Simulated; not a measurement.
**HgSe (model cell, started as layered BN type): a soft mode frozen in**

Which phase does HgSe (model cell, started as layered BN type) fall into along its unstable mode, and how much energy does it gain?

Method: DFT PBE, scalar-relativistic, plane waves, PAW; PAW set soft_1.

Most raw output is cut from this account.

The structure was built from a prototype and need not be the compound's stable phase.

### 1. The starting structure

Symmetry: P6_3/mmc, No. 194, hexagonal system. The conventional cell has a = 4.584 Å, b = 4.584 Å, c = 6.682 Å, α = 90.00°, β = 90.00°, γ = 120.00°. Nearest to Hg lie 3 Se at 2.65 Å. Nearest to Se lie 3 Hg at 2.65 Å. Farther neighbours and most contacts between anions are not listed.

### 2. Response at finite wavevector

The cell comes from relaxations at this level that are not shown. Stability and thermal properties need the whole zone. Linear response on a 3×3×2 q mesh gives force constants as far as a supercell of that size would.

The input, input.yaml:

```yaml
crystal:
  lattice:
    - [4.5841897123, 0.0, 0.0]
    - [-2.2920948562, 3.9700247466, 0.0]
    - [0.0, 0.0, 6.681726602]
  atoms:
    - { symbol: Hg, position: [0.3333333333, 0.6666666667, 0.25] }
    - { symbol: Hg, position: [0.6666666667, 0.3333333333, 0.75] }
    - { symbol: Se, position: [0.6666666667, 0.3333333333, 0.25] }
    - { symbol: Se, position: [0.3333333333, 0.6666666667, 0.75] }
kpoints:
  mp_grid: { grid: [12, 12, 6] }
hamiltonian:
  xc: pbe
  pseudopotentials: { kind: paw, paw: { folder: soft_1 } }
scf:
  occupations: { method: methfessel_paxton, width: 0.2 }
output:
  eigenvalues: true
phonons:
  method: dfpt
  qmesh: [3, 3, 2]
  temperatures: { t_max: 1000, t_step: 50 }
  qpath:
    path:
      - [[0.0, 0.0, 0.0], [0.5, 0.0, 0.0], [0.33333333, 0.33333333, 0.0], [0.0, 0.0, 0.0], [0.0, 0.0, 0.5], [0.5, 0.0, 0.5], [0.33333333, 0.33333333, 0.5], [0.0, 0.0, 0.5]]
      - [[0.5, 0.0, 0.5], [0.5, 0.0, 0.0]]
      - [[0.33333333, 0.33333333, 0.5], [0.33333333, 0.33333333, 0.0]]
    npoints: 10
```

Started as:

```
$ dft run input.yaml --threads 4 --pin off --max-ram 10240MiB --backend cpu --events-out ev --progress --plain --runs-dir out
```

Elapsed: 12 min, on 4 threads of Arm Neoverse V2, shared host; peak memory 3.4 GiB; 48 min of CPU time.

This step gave:

| Property | Result |
| --- | --- |
| volume per atom | 30.40 Å³ |
| gap on the k-mesh | 0 eV |
| sum-rule residual before enforcement | 5.63e-5 eV/Å² |
| lowest frequency on the path | -86.29 cm⁻¹ |
| point group | 6/mmm |
| highest frequency on the path or at a solved wavevector | 194.3 cm⁻¹ |
| highest optical mode at the zone centre (no LO-TO term) | 137.7 cm⁻¹ |
| lowest optical zone-centre mode | -86.29 cm⁻¹ |
| lowest mode on the q mesh (acoustic modes at Γ apart) | -86.29 cm⁻¹ |

Frequencies (cm⁻¹) solved at each irreducible wavevector; negative means imaginary. Frequencies by wavevector, by row:

```csv
q in reciprocal lattice units,star,mode 1,mode 2,mode 3,mode 4,mode 10,mode 11,mode 12
0 0 0,1,-86.3,-25.1,0,0,135.9,137.7,137.7
0 0 -0.5,1,-2.8,-2.8,21.7,21.7,136.7,136.7,136.7
0 0.3333 0,6,-73.8,-19.7,12,25.2,167.7,170.2,172.6
0 0.3333 -0.5,6,-40.8,-40.8,17.2,17.2,166.1,169.9,169.9
0.3333 0.3333 0,2,-51.6,-51.6,9.8,28.6,161,182.7,194.3
0.3333 0.3333 -0.5,2,-51.9,-51.9,17.9,17.9,160.5,189.3,189.3
```

Interpolated from a 3×3×2 q mesh. Phonon branches along the path, in cm⁻¹:

```csv
point,branch 1,branch 2,branch 3,branch 4,branch 9,branch 10,branch 11,branch 12
Γ,-86,-25,0,0,136,136,138,138
halfway,-79,-10,11,20,154,160,161,164
M,-65,-37,11,30,167,173,178,179
halfway,-61,-41,10,29,163,167,179,190
K,-52,-52,10,29,161,161,183,194
halfway,-77,-13,13,23,160,160,164,172
Γ,-86,-25,0,0,136,136,138,138
halfway,-66,12,12,12,136,136,137,137
A,-3,-3,22,22,137,137,137,137
halfway,-32,-32,20,20,158,158,162,162
L,-48,-48,14,14,173,173,175,175
halfway,-50,-50,16,16,164,164,185,185
H,-52,-52,18,18,160,160,189,189
halfway,-37,-37,16,16,160,160,168,168
A,-3,-3,22,22,137,137,137,137
jump to L,-48,-48,14,14,173,173,175,175
halfway,-59,-37,15,21,169,174,176,178
M,-65,-37,11,30,167,173,178,179
jump to H,-52,-52,18,18,160,160,189,189
halfway,-51,-51,15,24,161,161,185,193
K,-52,-52,10,29,161,161,183,194
```

Symmetry leaves 6 wavevectors to solve. The lowest mode among them, the acoustic zeros apart, lies at Γ and is imaginary, 86.3i cm⁻¹, so the energy falls along it.

### 3. The mode frozen in, largest atomic shift 0 Å

The mode followed lies at Γ with frequency 86.3i cm⁻¹, the softest among the wavevectors solved. At small amplitude the distorted cell has space group no. 186 by a symmetry search on the positions. The undistorted cell that holds it gives the zero of energy on the same k mesh.

input.yaml, the sections that differ from step 2:

```yaml
output:
  forces: true
  stress: true
  eigenvalues: true
# crystal, kpoints, hamiltonian, scf: as in step 2
# phonons: removed
```

Wall time 4.6 s (4 threads); peak memory 0.6 GiB; 18 s of CPU time.

This step gave:

| Quantity | Value |
| --- | --- |
| pressure | 6.12e-4 GPa |
| energy from the undistorted cell | 0 meV/atom |

The run ends at a pressure of 0.00 GPa.

### 4. The mode frozen in, largest atomic shift 0.45 Å

The atoms are moved along the unstable eigenvector, the largest shift by 0.45 Å, with the cell fixed.

input.yaml, the sections that differ from step 3:

```yaml
crystal:
  lattice:
    - [4.5841897123, 0.0, 0.0]
    - [-2.2920948562, 3.9700247466, 0.0]
    - [0.0, 0.0, 6.681726602]
  atoms:
    - { symbol: Hg, position: [0.3333333333, 0.6666666667, 0.2765141581] }
    - { symbol: Hg, position: [0.6666666667, 0.3333333333, 0.7765141581] }
    - { symbol: Se, position: [0.6666666667, 0.3333333333, 0.1826521382] }
    - { symbol: Se, position: [0.3333333333, 0.6666666667, 0.6826521382] }
# kpoints, hamiltonian, scf, output: as in step 3
```

Wall time 7.3 s (4 threads); peak memory 0.57 GiB.

This step gave:

* pressure: 0.1240 GPa
* energy from the undistorted cell: -74.66 meV/atom

The energy, extrapolated to zero smearing, is -74.66 meV/atom against the undistorted cell.

The run ends at a pressure of 0.12 GPa, with forces up to 0.042 eV/Å.

### 5. Energy along the mode, all amplitudes (two of the runs are shown above)

An imaginary frequency means negative curvature, so the energy should fall and then rise again as anharmonic terms take over.

This step gave:

* depth at the lowest point sampled: 74.66 meV/atom
* largest atomic shift at that point: 0.45 Å

Energy from the parent against largest atomic shift:

| largest atomic shift (Å) | energy from the parent (meV/atom) |
| --- | --- |
| 0.000 | 0 |
| 0.040 | -1.20 |
| 0.080 | -4.75 |
| 0.140 | -14.0 |
| 0.220 | -31.8 |
| 0.320 | -56.0 |
| 0.450 | -74.7 |
| 0.600 | -38.0 |

Displacement at unit largest shift by atom:

```
atom  x (Å)  y (Å)  z (Å)  size
 Hg1   0.00   0.00   0.39  0.39
 Hg2   0.00   0.00   0.39  0.39
 Se3   0.00   0.00  -1.00  1.00
 Se4   0.00   0.00  -1.00  1.00
```

The lowest of the steps tried is at 0.45 Å, 74.7 meV/atom below the parent; the bottom of the well need not coincide with a step.

### 6. Relaxation from the frozen mode

Starting from the lowest point found, all atoms and the cell are let go, so that strain and other modes of the same symmetry can join in.

input.yaml: that of step 4 with these lines changed.

```diff
@@ -21 +21,6 @@
   eigenvalues: true
+relax:
+  adjacent_minimum: "off"
+  f_tol: 0.002
+  max_steps: 120
+  cell: { stress_tol: 0.03 }
```

The job ended after 56 s (4 threads; peak memory 0.63 GiB).

Relaxation path:

```csv
step,energy less that of the first step (eV),largest force component (eV/Å),pressure (GPa),volume (Å³)
1,0.0000,0.0418,0.12,121.60
2,-0.1085,0.0530,-0.13,122.98
3,-0.1351,0.0320,0.18,122.25
4,-0.1366,0.0049,0.00,122.79
5,-0.1367,0.0000,0.01,122.79
6*,-0.1369,0.0007,0.00,122.79
```

Relaxation steps marked * repeat the geometry before them on a plane-wave basis chosen anew for their cell, so energy and pressure can jump there.

Forces are held to the 12 operations that the run works with; a distortion that breaks them can't arise in this run.

| conventional cell, symmetrised | before | after | change |
| --- | --- | --- | --- |
| a (Å) | 4.584 | 4.426 | -3.5 % |
| b (Å) | 4.584 | 4.426 | -3.5 % |
| c (Å) | 6.682 | 7.239 | +8.3 % |
| volume (Å³/atom) | 30.40 | 30.70 | +1.0 % |

The atoms that moved most (Å, as changes of fractional coordinates times the final cell):

| atom | dx | dy | dz | length |
| --- | --- | --- | --- | --- |
| Se3 | 0.000 | 0.000 | -0.109 | 0.109 |
| Hg1 | 0.000 | 0.000 | 0.109 | 0.109 |
| Hg2 | 0.000 | 0.000 | 0.109 | 0.109 |
| Se4 | 0.000 | 0.000 | -0.109 | 0.109 |

Final coordinates:

```cif
data_structure
_symmetry_space_group_name_H-M 'P 1'
_symmetry_Int_Tables_number 1
_cell_length_a 4.4256
_cell_length_b 4.4256
_cell_length_c 7.2391
_cell_angle_alpha 90.000
_cell_angle_beta 90.000
_cell_angle_gamma 120.000
_cell_volume 122.79
loop_
_atom_site_label
_atom_site_type_symbol
_atom_site_fract_x
_atom_site_fract_y
_atom_site_fract_z
_atom_site_occupancy
Hg1 Hg 0.33333 0.66667 0.29159 1
Hg2 Hg 0.66667 0.33333 0.79159 1
Se3 Se 0.66667 0.33333 0.16757 1
Se4 Se 0.33333 0.66667 0.66757 1
```

This step gave:

| Item | Value |
| --- | --- |
| pressure | 0.004338 GPa |
| volume per atom | 30.70 Å³ |

The distorted start has space group P6_3mc; the relaxation ends in P6_3mc.

### 7. The new phase in its own primitive cell

The relaxed structure is symmetrised, reduced to its primitive cell and relaxed tightly, as its phonons need.

input.yaml, the sections that differ from step 6:

```yaml
crystal:
  lattice:
    - [4.4255952439, 0.0, 0.0]
    - [-2.2127976219, 3.8326779081, 0.0]
    - [0.0, 0.0, 7.2391014141]
  atoms:
    - { symbol: Hg, position: [0.3333333333, 0.6666666667, 0.2915924987] }
    - { symbol: Hg, position: [0.6666666667, 0.3333333333, 0.7915924987] }
    - { symbol: Se, position: [0.6666666667, 0.3333333333, 0.1675737976] }
    - { symbol: Se, position: [0.3333333333, 0.6666666667, 0.6675737976] }
relax:
  adjacent_minimum: "off"
  f_tol: 0.001
  max_steps: 60
  cell: { stress_tol: 0.01 }
# kpoints, hamiltonian, scf, output: as in step 6
```

It took 26 s on 4 threads; peak memory 0.62 GiB; 1.7 min of CPU time.

Little changed from the start: no atom moved by 0.005 Å and no cell edge by 0.1 %.

Numbers from this step:

| Property | Result |
| --- | --- |
| pressure | -0.002475 GPa |

The largest force component left is 0.34 meV/Å and the pressure is -0.002 GPa, within the tolerances set. The cell now holds 30.70 Å³/atom.

### 8. Modes of the new phase

A relaxed structure may still be a saddle point, so its zone-centre modes are computed. No field response is asked, since the mesh shows no gap.

input.yaml, the sections that differ from step 7:

```yaml
crystal:
  lattice:
    - [4.4254269518, 0.0, 0.0]
    - [-2.2127134759, 3.8325321629, 0.0]
    - [0.0, 0.0, 7.2408050232]
  atoms:
    - { symbol: Hg, position: [0.3333333333, 0.6666666667, 0.2916312222] }
    - { symbol: Hg, position: [0.6666666667, 0.3333333333, 0.7916312222] }
    - { symbol: Se, position: [0.6666666667, 0.3333333333, 0.1675350741] }
    - { symbol: Se, position: [0.3333333333, 0.6666666667, 0.6675350741] }
output:
  eigenvalues: true
phonons:
  method: dfpt
# kpoints, hamiltonian, scf: as in step 7
# relax: removed
```

The job ended after 2.6 min (4 threads; peak memory 3.3 GiB; 9.9 min of CPU time).

Numbers from this step:

```
sum-rule residual before enforcement                    : 6.69e-5 eV/Å²
point group                                             : 6mm
highest optical mode at the zone centre (no LO-TO term) : 162.1 cm⁻¹
lowest optical zone-centre mode                         : 21.01 cm⁻¹
```

Patterns of degenerate modes are one choice out of their space. Modes at Γ, with each element's share of the kinetic energy:

| mode | frequency (cm⁻¹) | symmetry | Hg % | Se % |
| --- | --- | --- | --- | --- |
| 1 | 0.0 | acoustic | 72 | 28 |
| 2 | 0.0 | acoustic | 72 | 28 |
| 3 | 0.0 | acoustic | 72 | 28 |
| 4 | 21.0 | E2 | 83 | 17 |
| 5 | 21.0 | E2 | 83 | 17 |
| 6 | 80.9 | B1 | 96 | 4 |
| 7 | 108.0 | A1 | 28 | 72 |
| 8 | 115.4 | E1 | 28 | 72 |
| 9 | 115.4 | E1 | 28 | 72 |
| 10 | 129.6 | E2 | 17 | 83 |
| 11 | 129.6 | E2 | 17 | 83 |
| 12 | 162.1 | B1 | 4 | 96 |

Displacements in mode 5 (21.0 cm⁻¹), the largest set to 1:
```
Hg1 -0.11  1.00  0.00
Hg2  0.11 -1.00  0.00
Se3 -0.08  0.73  0.00
Se4  0.08 -0.73  0.00
```

Displacements in mode 7 (108.0 cm⁻¹), the largest set to 1:
```
Hg1  0.00  0.00 -0.39
Hg2  0.00  0.00 -0.39
Se3  0.00  0.00  1.00
Se4  0.00  0.00  1.00
```

Before it was imposed, the acoustic sum rule was missed by 6.7e-5 eV/Å². Small misses are needed for a sound result but don't prove that mesh and cutoff are converged. The lowest optical mode is real, 21.0 cm⁻¹.

### 9. What came out

```json
{
 "unstable mode of the parent": "q = (0, 0, 0), 86i cm⁻¹",
 "depth at the lowest point sampled": "74.7 meV/atom",
 "largest atomic shift at that point": "0.45 Å",
 "space group reached (within 0.01 Å)": "P6_3mc",
 "energy gained over the parent (first relaxation, on the mesh of the frozen mode)": "109 meV/atom",
 "volume per atom, phase reached": "30.7 Å³",
 "lowest optical zone-centre mode, phase reached": "21.0 cm⁻¹",
 "highest optical mode at the zone centre (no LO-TO term), phase reached": "162 cm⁻¹"
}
```

Along this mode the structure falls into P6_3mc, 109 meV/atom below the parent. At the parent's cell the well is 74.66 meV/atom deep on the steps tried, with its lowest point at a shift of 0.45 Å. Relaxing atoms and cell changes the gain by +34.17 meV/atom against the lowest step (energies at zero smearing). The new phase has no imaginary mode at the zone centre of its cell; other wavevectors were not checked. Each path keeps the symmetry of its pattern, so a lower phase may lie along a pattern not tried. Where the functional closes the gap at Γ, the partly filled states at that one point of a Γ-centred mesh soften the zone-centre modes by up to a few per cent. With no gap, or one that is small against the smearing, the frequencies hang on the k mesh and the smearing, most of all near Kohn anomalies. A semilocal functional can close a gap that the real compound would have, so the metallic treatment may be an artefact of the level. Spin-orbit coupling is left out, which can matter for the heavy elements here. The starting cell was built on a prototype and not taken from a measurement, so the phase need not exist.

[Logs are printed without paths, hosts, clocks, repeated set-up lines and the standing remarks that a program may print on its own settings, such as how far it seeks lower states.]

[Hosts, paths, dates, database ids (printed as entryN), source tags and the programs' standing remarks are cut or masked in the printed files.]
